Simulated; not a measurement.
# 3-layer 1T-IrS2 (AA) in a perpendicular field

Wanted: the out-of-plane response of the 3-layer 1T-IrS2 (AA). A positive field points along +c.

Method: plane-wave DFT, PBEsol-D3(BJ), built-in PAW.

## Step 1: Set-up

The cell holds 9 atoms: 6 S and 3 Ir. Cell: a = 3.352 Å, b = 3.352 Å, c = 58.783 Å, α = 90.0°, β = 90.0°, γ = 120.0°. Regions: layer 1: 1T-IrS2, 3 atoms (2 S and 1 Ir); layer 2: 1T-IrS2, 3 atoms (2 S and 1 Ir); layer 3: 1T-IrS2, 3 atoms (2 S and 1 Ir). Vacuum lies along c.

## Step 2: Relaxation

The starting cell is a guess, so the in-plane lattice and the atoms are relaxed first, with the slab cut off from its images along the normal.

File input.yaml:

```yaml
crystal:
  lattice:
    - [3.351707, 0.0, 0.0]
    - [-1.6758535, 2.902663408, 0.0]
    - [0.0, 0.0, 58.7832657102]
  atoms:
    - { symbol: S, position: [0.6666666667, 0.3333333333, 0.3819114118] }
    - { symbol: Ir, position: [0.0, 0.0, 0.4042626304], spin: 1.0 }
    - { symbol: S, position: [0.3333333333, 0.6666666667, 0.4266138489] }
    - { symbol: S, position: [0.6666666667, 0.3333333333, 0.4776487815] }
    - { symbol: Ir, position: [0.0, 0.0, 0.5], spin: 1.0 }
    - { symbol: S, position: [0.3333333333, 0.6666666667, 0.5223512185] }
    - { symbol: S, position: [0.6666666667, 0.3333333333, 0.5733861511] }
    - { symbol: Ir, position: [0.0, 0.0, 0.5957373696], spin: 1.0 }
    - { symbol: S, position: [0.3333333333, 0.6666666667, 0.6180885882] }
  periodic: [true, true, false]
magnetization:
  spin_polarized: true
kpoints:
  mp_grid: { grid: [12, 12, 1] }
hamiltonian:
  xc: pbesol
  dispersion: d3bj
scf:
  occupations: { method: fermi_dirac, width: 0.05 }
  convergence: { dr2_threshold: 1.0e-09 }
relax:
  f_tol: 0.004
  max_steps: 90
  cell: {}
output:
  write_potential: true
  write_density: true
  volumetric_format: npy
```

Started as:

```bash
$ dft run input.yaml --threads 4 --pin off --max-ram 12288MiB --backend cpu --events-out ev --progress --plain --runs-dir out
```

Numbers of over 12 decimals in the logs are rounded to 6 here.

The program printed:

```text
Warning: relax.cell: scf.convergence.dr2_threshold = 1e-9 eV is looser than the 1.57781139622e-10 eV advised for a relaxation that steers and ends on the stress (1e-10 eV for each atom of the cell: 9, times the square of relax.cell.stress_2d_tol = 0.05 N/m over 23.9 Å (the atoms' height at the walk's start and 5 Å past either face), 2.094e-2 GPa, over a crystal's default 0.05). What an SCF threshold leaves in a stress goes as its square root, and in the free energy as the threshold itself, and one threshold admits the most on a small cell: [figures from the program's tests cut] Set scf.convergence.dr2_threshold to 1.57781139622e-10 eV or tighter. [rest of the remark cut]
Engine: dft, aarch64-unknown-linux-gnu
Pseudopotentials: kind: paw
Pseudopotential: S, paw, valence charge 6, recommended cutoff 420 eV (normal), S.paw
Pseudopotential: Ir, paw, valence charge 17, recommended cutoff 420 eV (normal), Ir.paw
Functional definition: PBEsol
  exchange = pbesol_x
  correlation = pbesol_c
Crystal: 9 atoms, lattice volume = 571.895 Å³
Basis set: ecut = 420 eV, 11321 PW (Γ), exchange–correlation on 48×48×800 points (8 copies of the dense FFT grid, shifted against one another)
Bands: 54, of which v1, the nominal top of the filled ones, is band 44 counted from 1 (43 counted from 0)
Symmetry: 12 space group operations
Space group: P-3m1 (ITA 164), of the structure as read, at distance tolerance 8.3e-5 Å
Magnetic group: BNS 164.85 (UNI 1315), of the structure as read, at distance tolerance 8.3e-5 Å
k-points: 19 of 144
Non-local potential: S, projectors of the file, l = 0: 2, l = 1: 2, l = 2: 2
Non-local potential: Ir, projectors of the file, l = 0: 3, l = 1: 2, l = 2: 2, l = 3: 1
PAW form: soft (Blöchl's): semilocal exchange-correlation on the pseudo side does not see the compensation charge
PAW frozen core: S, regenerated for the run's functional, and the local potential with it (the file was generated under x = pbe(κ = 0.804, μ = 0.219515), c = pbe(β = 0.066725))
PAW frozen core: Ir, regenerated for the run's functional, and the local potential with it (the file was generated under x = pbe(κ = 0.804, μ = 0.219515), c = pbe(β = 0.066725))
PAW one-centre angular grid: S, 110 points (default); XC on 64 Gauss nodes
PAW one-centre angular grid: Ir, 590 points (default); XC on 64 Gauss nodes
Initial density: superposition of atomic densities (neutral atoms: chi_scale 0, normalization atom)
Starting moments: Σ|m| = 3 μB on 3 of 9 sites
Initial wavefunctions: pseudopotential atomic-orbital guess
Functional: x = pbesol(κ = 0.804, μ = 0.123457), c = pbesol(β = 0.046)
iter 1 solved again at ethr=2.27e-3 eV; its pass at ethr=3.10e-3 eV (dr2=1.98e0 eV) is discarded
SCF iter   1: F=—  HF=-40710.481038 eV  |F-HF|=—  |Δ(HF+E_count)|=         —  Δρ=1.70e-2 (↑1.70e-2 ↓1.14e-2)  dr2=1.98e0  dr2_m=1.11e-1  M=2.376 μB ∫|m|=2.387 μB  β_m=0.30  ethr=2.27e-3  ⟨swp⟩=1.1  Hψ=18837  notcnv=0
Mixer restart at iter 1: flushing history
preconditioner: auto → LDOS  [metal: Δε(μ)=0.019 eV  Ē_g=8.925 eV  σ=0.050 eV  W_gap=0.10  n_scr=36 (ndim 8)  ℏωp=12.3 eV  f_vac=0.702  D(μ)=9.66/eV (n_scr^D=32)]
spin=Collinear: LDOS preconditioning applied to the charge; magnetization (m = ρ↑ − ρ↓) channel mixes plain (no charge-response kernel on spin).
SCF iter   2: F=—  HF=-40710.664383 eV  |F-HF|=—  |Δ(HF+E_count)|=   1.83e-1  Δρ=1.21e-2 (↑1.21e-2 ↓7.91e-3)  dr2=9.98e-1  dr2_m=7.90e-2  M=2.220 μB ∫|m|=2.229 μB  β_m=0.61  ethr=2.27e-3  ⟨swp⟩=2.9  Hψ=2626  notcnv=0  defer=7
SCF iter   3: F=—  HF=-40711.111796 eV  |F-HF|=—  |Δ(HF+E_count)|=   4.47e-1  Δρ=3.33e-3 (↑3.33e-3 ↓2.49e-3)  dr2=1.37e-1  dr2_m=3.40e-2  M=1.613 μB ∫|m|=1.629 μB  β_m=0.80  ethr=1.15e-3  ⟨swp⟩=4.3  Hψ=4970  notcnv=0  defer=42
SCF iter   4: F=—  HF=-40711.344764 eV  |F-HF|=—  |Δ(HF+E_count)|=         —  Δρ=4.56e-3 (↑4.56e-3 ↓3.55e-3)  dr2=2.99e-1  dr2_m=5.77e-2  M=0.491 μB ∫|m|=0.517 μB  β_m=0.80  ethr=1.58e-4  ⟨swp⟩=4.8  Hψ=6432  notcnv=0  defer=102
SCF iter   5: F=—  HF=-40711.248724 eV  |F-HF|=—  |Δ(HF+E_count)|=   9.60e-2  Δρ=1.86e-3 (↑1.72e-3 ↓1.86e-3)  dr2=9.11e-2  dr2_m=6.88e-3  M=0.262 μB ∫|m|=0.297 μB  β_m=0.74  ethr=1.58e-4  ⟨swp⟩=4.3  Hψ=5387  notcnv=0  defer=114
SCF iter   6: F=—  HF=-40711.241841 eV  |F-HF|=—  |Δ(HF+E_count)|=   6.88e-3  Δρ=8.58e-4 (↑7.81e-4 ↓8.58e-4)  dr2=1.44e-2  dr2_m=1.97e-3  M=0.136 μB ∫|m|=0.189 μB  β_m=0.80  ethr=1.05e-4  ⟨swp⟩=3.0  Hψ=4563  notcnv=0  defer=114
SCF iter   7: F=—  HF=-40711.241897 eV  |F-HF|=—  |Δ(HF+E_count)|=   5.64e-5  Δρ=3.98e-4 (↑3.98e-4 ↓3.88e-4)  dr2=2.96e-3  dr2_m=5.59e-4  M=0.069 μB ∫|m|=0.105 μB  β_m=0.90  ethr=1.66e-5  ⟨swp⟩=2.5  Hψ=3665  notcnv=0  defer=114
SCF iter   8: F=—  HF=-40711.241600 eV  |F-HF|=—  |Δ(HF+E_count)|=   2.97e-4  Δρ=1.75e-4 (↑1.31e-4 ↓1.75e-4)  dr2=1.65e-4  dr2_m=1.08e-4  M=0.031 μB ∫|m|=0.048 μB  β_m=0.95  ethr=3.40e-6  ⟨swp⟩=3.2  Hψ=4395  notcnv=0  defer=114
SCF iter   9: F=—  HF=-40711.241580 eV  |F-HF|=—  |Δ(HF+E_count)|=   2.07e-5  Δρ=7.13e-5 (↑7.13e-5 ↓5.19e-5)  dr2=3.86e-5  dr2_m=1.48e-5  M=0.011 μB ∫|m|=0.018 μB  β_m=0.93  ethr=1.90e-7  ⟨swp⟩=3.4  Hψ=4973  notcnv=0  defer=114
SCF iter  10: F=—  HF=-40711.241581 eV  |F-HF|=—  |Δ(HF+E_count)|=   1.72e-6  Δρ=2.01e-5 (↑2.01e-5 ↓1.74e-5)  dr2=7.03e-6  dr2_m=7.32e-7  M=0.002 μB ∫|m|=0.004 μB  β_m=0.80  ethr=4.43e-8  ⟨swp⟩=3.0  Hψ=4360  notcnv=0  defer=114
SCF iter  11: F=—  HF=-40711.241582 eV  |F-HF|=—  |Δ(HF+E_count)|=   2.94e-7  Δρ=8.97e-6 (↑8.97e-6 ↓5.99e-6)  dr2=8.82e-7  dr2_m=1.52e-7  M=0.001 μB ∫|m|=0.002 μB  β_m=0.77  ethr=8.08e-9  ⟨swp⟩=3.1  Hψ=4442  notcnv=0  defer=114
SCF iter  12: F=—  HF=-40711.241582 eV  |F-HF|=—  |Δ(HF+E_count)|=   5.62e-7  Δρ=2.25e-6 (↑2.25e-6 ↓1.78e-6)  dr2=4.75e-8  dr2_m=1.36e-8  M=0.000 μB ∫|m|=0.000 μB  β_m=0.82  ethr=1.01e-9  ⟨swp⟩=2.9  Hψ=4325  notcnv=0  defer=114
SCF iter  13: F=—  HF=-40711.241583 eV  |F-HF|=—  |Δ(HF+E_count)|=   2.68e-7  Δρ=6.43e-7 (↑4.20e-7 ↓6.43e-7)  dr2=1.29e-8  dr2_m=9.14e-10  M=0.000 μB ∫|m|=0.000 μB  β_m=0.83  ethr=5.46e-11  ⟨swp⟩=3.6  Hψ=5322  notcnv=0  defer=114
SCF iter  14: F=—  HF=-40711.241583 eV  |F-HF|=—  |Δ(HF+E_count)|=   2.88e-8  Δρ=1.65e-7 (↑1.28e-7 ↓1.65e-7)  dr2=1.58e-9  dr2_m=2.56e-11  M=0.000 μB ∫|m|=0.000 μB  β_m=0.87  ethr=1.48e-11  ⟨swp⟩=2.6  Hψ=3575  notcnv=0  defer=114
SCF iter  15: F=-40711.241583 eV  HF=-40711.241583 eV  |F-HF|=1.69e-9  |Δ(HF+E_count)|=   3.73e-9  Δρ=5.05e-8 (↑5.05e-8 ↓4.77e-8)  dr2=4.33e-10  dr2_m=1.57e-12  M=0.000 μB ∫|m|=0.000 μB  ethr=1.15e-12  ⟨swp⟩=8.2  Hψ=16241  notcnv=0
[...]
SCF iter   3: F=—  HF=-40712.279730 eV  |F-HF|=—  |Δ(HF+E_count)|=   4.84e-4  Δρ=2.11e-6 (↑2.11e-6 ↓2.11e-6)  dr2=1.47e-8  dr2_m=1.41e-12  M=0.000 μB ∫|m|=0.000 μB  β_m=0.66  ethr=6.38e-10  ⟨swp⟩=3.6  Hψ=4848  notcnv=0
SCF iter   4: F=—  HF=-40712.279775 eV  |F-HF|=—  |Δ(HF+E_count)|=   4.49e-5  Δρ=4.09e-7 (↑4.09e-7 ↓4.06e-7)  dr2=1.90e-9  dr2_m=1.81e-13  M=0.000 μB ∫|m|=0.000 μB  β_m=0.64  ethr=1.69e-11  ⟨swp⟩=4.3  Hψ=5603  notcnv=0
iter 5 met the thresholds in force, and the SCF goes on: an eigenvalue changes by 0.43 meV, over its tolerance of 0.06 meV (output.eigenvalues, Limitations)
SCF iter   5: F=-40712.279776 eV  HF=-40712.279776 eV  |F-HF|=1.60e-7  |Δ(HF+E_count)|=   7.33e-7  Δρ=1.26e-7 (↑1.26e-7 ↓1.25e-7)  dr2=4.04e-10  dr2_m=4.85e-14  M=0.000 μB ∫|m|=0.000 μB  β_m=0.72  ethr=1.15e-12  ⟨swp⟩=18.4  Hψ=18875  notcnv=0
iter 6 met the thresholds in force, and the SCF goes on: an eigenvalue changes by 0.33 meV, over its tolerance of 0.05 meV (output.eigenvalues, Limitations)
SCF iter   6: F=-40712.279776 eV  HF=-40712.279776 eV  |F-HF|=1.92e-8  |Δ(HF+E_count)|=   1.41e-7  Δρ=3.48e-8 (↑3.44e-8 ↓3.48e-8)  dr2=7.33e-11  dr2_m=3.99e-15  M=0.000 μB ∫|m|=0.000 μB  β_m=1.00  ethr=1.00e-12  ⟨swp⟩=9.0  Hψ=12522  notcnv=0
Mixer restart at iter 6: flushing history
SCF iter   7: F=-40712.279776 eV  HF=-40712.279776 eV  |F-HF|=1.16e-8  |Δ(HF+E_count)|=   1.80e-8  Δρ=1.57e-7 (↑1.57e-7 ↓1.57e-7)  dr2=1.10e-8  dr2_m=5.57e-16  M=0.000 μB ∫|m|=0.000 μB  β_m=1.00  ethr=1.00e-12  ⟨swp⟩=2.0  Hψ=2484  notcnv=0  κ⁻¹=1.0e0(r=1)
SCF iter   8: F=-40712.279776 eV  HF=-40712.279776 eV  |F-HF|=1.51e-9  |Δ(HF+E_count)|=  2.18e-11  Δρ=6.29e-8 (↑6.26e-8 ↓6.29e-8)  dr2=1.10e-9  dr2_m=5.28e-16  M=0.000 μB ∫|m|=0.000 μB  β_m=1.00  ethr=1.00e-12  ⟨swp⟩=2.0  Hψ=2433  notcnv=0  κ⁻¹=8.5e-3(r=2)
SCF iter   9: F=-40712.279776 eV  HF=-40712.279776 eV  |F-HF|=1.27e-9  |Δ(HF+E_count)|=  5.89e-10  Δρ=2.64e-8 (↑2.64e-8 ↓2.62e-8)  dr2=1.05e-10  dr2_m=4.58e-16  M=0.000 μB ∫|m|=0.000 μB  ethr=1.00e-12  ⟨swp⟩=8.8  Hψ=11091  notcnv=0
the starting moments were not kept: the SCF closed with an absolute magnetisation of 8.7e-8 μB, where they sum to 3 μB in size (3 sites). That is at most 0.1 of that sum. Measured as dr2_m measures the in/out step, that magnetisation stands 6.1e-16 eV from none, at or under the dr2_threshold of 1.0e-9 eV: it is no larger than a step whose dr2_m would equal this threshold.
SCF 10 converged in 9 iterations: F = -40712.279776 eV  dr2 = 1.05e-10
relax step  10: F+E_penalty+E_count = -40712.27977602 eV  Δ(F+E_penalty+E_count) = -1.869e-3 eV  max|allowed force component| = 9.634e-4 eV/Å  Δτ_max = 0.0000 Å  P = +0.010 N/m  Ω = 614.282 Å³  fix = [c, alpha, beta]  reactions: c +0.000 N/m  stress off target by 9.62e-3 N/m on what of the cell is left free  SCF on the basis re-selected at this cell (its energy is not comparable with the rows above)  (9 SCF iters)
basis re-selected at this cell: Δ(F+E_penalty+E_count) = -1.869e-3 eV, ΔP = +0.015 N/m vs the last step (what re-selecting the basis moved, of the pressure what is left beyond the Pulay correction that the steps carried, after the strain that the cell walked since its last selection, with what the two solves' SCF thresholds leave and, on support functions, any second-order correction that the steps lacked; it is no m [...]
WARN: The output density's exchange-correlation potential varies sharply where the density is thin. Do not read a vacuum level from v_tot or v_xc, or from such a field of the output density. On a cell that repeats whose density bears no net charge and no dipole along the vacuum's axis use v_es (v_loc + v_h of the components); under efield.dipole_correction with no amplitude use v_es + v_field, which holds any externa [...]
SCF converged after 9 iterations
an eigenvalue changed by more than its tolerance at an iteration that met the thresholds in force, so the SCF went on 2 times, its first undamped step at iteration 6: the last check found none over its tolerance
Magnetization: 0.0000 μB (43.5000 up, 43.5000 down)
Absolute magnetization: 0.0000 μB (∫|ρ↑−ρ↓|, with the PAW one-centre terms)
Spin contamination: 0.0000 ħ² per cell (⟨S²⟩ above its minimum at these occupations)
Per-site moments (μB) at R_I (Å): [(7.70853846854769e-9, 0.963065), (1.7533690056212614e-8, 0.963065), (5.453631661405047e-9, 0.972757), (-1.0236374888051264e-9, 0.966398), (-2.020261287873401e-9, 0.966398), (-1.0236374816309914e-9, 0.966398), (5.45363168386841e-9, 0.972757), (1.753369002983798e-8, 0.963065), (7.70853844333627e-9, 0.963065)]
Free energy (F): -40712.279776 eV
Harris-Foulkes:  -40712.279776 eV  (|F-HF|=1.27e-9)
Internal energy: -40712.225713 eV  (E = F + TS)
E sigma→0 (E₀):  -40712.252745 eV
Entropy (-TS):   -0.054063 eV (-6.007 meV/atom)
Fermi energy:    -5.722328 eV
--- Per-component energies (eV) ---
  E_band       = -2265.854068
  E_kinetic    = 2518.684973
  E_local      = -678801.867687  (includes V_loc(G=0)·N_el)
  E_nonlocal   = 401.718358
  E_hartree    = 337888.190125
  E_xc         = -1377.656198
  E_vxc        = -1425.372750  (∫ρ·V_xc dr)
  E_paw        = -30772.442702  (= ΣΔE_a)
  E_vpaw       = -735.396424  (= ΣTr[D̂ρ^β])
  E_aug_tail   = 0.000191  (compensation charges beyond the density's cutoff)
  E_ewald      = 329432.915885
  E_disp       = -2.936210  (pairwise vdW)
  E_core_change = 1.167550  (= ΣΔE_core)
  E_smearing   = -0.054063  (= −TS)
  E_closure    = 0.000000  (closes the sum)
  Σ components = -40712.279776   (vs F -40712.279776, Δ=0.00e0)
--- Forces (eV/Å), atoms counted from 1 ---
  atom   1  S      0.00000000     0.00000000     0.00028268
  atom   2  Ir     0.00000000    -0.00000000     0.00031962
  atom   3  S     -0.00000000    -0.00000000    -0.00096345
  atom   4  S      0.00000000     0.00000000     0.00058683
  atom   5  Ir    -0.00000000     0.00000000     0.00000000
  atom   6  S     -0.00000000    -0.00000000    -0.00058683
  atom   7  S      0.00000000     0.00000000     0.00096345
  atom   8  Ir     0.00000000     0.00000000    -0.00031962
  atom   9  S     -0.00000000    -0.00000000    -0.00028268
  max |Σ_I F_I| component: 1.04e-17 eV/Å
--- 2D stress c σ (N/m, compression-positive) ---
        0.009618      -0.000000      -0.000000
       -0.000000       0.009618       0.000000
       -0.000000       0.000000       0.000000
  P = ½ c Tr σ = 0.0096 N/m
--- Band table (eV; the first three rows and the last of 38) ---
  k-point 0 ↑: bands = [... 40 lower, -6.3348, -6.2663, -6.2259, -5.4930, -5.0425, -2.7358, -2.7358, -2.1325, ... 6 higher]
  k-point 1 ↑: bands = [... 40 lower, -6.1888, -6.0556, -5.8252, -5.0477, -4.9492, -3.0637, -2.9093, -2.6134, ... 6 higher]
  k-point 2 ↑: bands = [... 40 lower, -6.1049, -5.9322, -5.6460, -5.1643, -4.6826, -3.2709, -3.1949, -3.0274, ... 6 higher]
  k-point 18 ↓: bands = [... 40 lower, -6.2887, -6.0748, -6.0748, -5.7735, -5.7735, -3.4286, -3.4286, -2.8685, ... 6 higher]
  the weakly bound empty levels are not read free of the cell's end (no_gap_told)
--- Relaxed structure (9 steps of the walk, 9 accepted, 1 SCFs on fresh bases) ---
  F+E_penalty+E_count = -40712.27977602 eV   max|allowed force component| = 9.634e-4 eV/Å   (the final SCF, on the basis selected at the relaxed cell)
  cell:  # Å, volume = 614.2816 Å³
    - [3.473694, 0.0, 0]
    - [-1.736847, 3.008307, 0]
    - [0, 0, 58.7832657102]
  atoms:
    - { symbol: S, position: [0.666667, 0.333333, 0.401603] }
    - { symbol: Ir, position: [3.973795101575241e-17, 0, 0.421937] }
    - { symbol: S, position: [0.333333, 0.666667, 0.443040] }
    - { symbol: S, position: [0.666667, 0.333333, 0.479399] }
    - { symbol: Ir, position: [0, 0, 0.5] }
    - { symbol: S, position: [0.333333, 0.666667, 0.520601] }
    - { symbol: S, position: [0.666667, 0.333333, 0.556960] }
    - { symbol: Ir, position: [-3.9737951015752344e-17, 0, 0.578063] }
    - { symbol: S, position: [0.333333, 0.666667, 0.598397] }
```

The job ended after 4.2 min (4 threads of Arm Neoverse V1, shared host; peak memory 1.8 GiB; 16 min of CPU time).

The steps of the relaxation:

```
step  energy less that of the first step (eV)  largest force component (eV/Å)  volume (Å³)
   1                                   0.0000                          0.2623       571.90
   2                                  -0.3478                          0.2553       603.59
   3                                  -0.5252                          0.1851       609.22
   4                                  -0.7102                          0.1686       608.63
   5                                  -0.8778                          0.1817       607.59
   6                                  -0.9952                          0.1762       608.27
   7                                  -1.0356                          0.0388       613.37
   8                                  -1.0361                          0.0300       614.85
   9                                  -1.0363                          0.0007       614.28
 10*                                  -1.0382                          0.0010       614.28
```

Relaxation steps marked * repeat the geometry before them on a plane-wave basis chosen anew for their cell, so energy and pressure can jump there.

Forces are held to the 12 operations that the run works with; a distortion that breaks them can't arise in this run.

```
cell as run  before  after  change
      a (Å)   3.352  3.474  +3.6 %
      b (Å)   3.352  3.474  +3.6 %
```

The atoms that moved most (Å, along periodic axes as changes of fractional coordinates times the final cell, across vacuum about the mean position):

```
atom     dx     dy      dz  length
  S9  0.000  0.000  -1.158   1.158
  S1  0.000  0.000   1.158   1.158
 Ir2  0.000  0.000   1.039   1.039
 Ir8  0.000  0.000  -1.039   1.039
  S7  0.000  0.000  -0.966   0.966
  S3  0.000  0.000   0.966   0.966
  S4  0.000  0.000   0.103   0.103
  S6  0.000  0.000  -0.103   0.103
```

Numbers from this step:

| Quantity | Value |
| --- | --- |
| energy at zero smearing | -40712.2527 eV |

The lattice constant a goes from 3.352 to 3.474 Å.

(Continued in part 2 of 4.)

[Logs are printed without paths, hosts, clocks, repeated set-up lines and the standing remarks that a program may print on its own settings, such as how far it seeks lower states.]

[Hosts, paths, dates, database ids (printed as entryN), source tags and the programs' standing remarks are cut or masked in the printed files.]

[Maps of the electrostatic potential energy from the program leave out the sawtooth potential of an applied field or a dipole correction, so their vacuum need not be flat; planar profiles and work functions include it.]
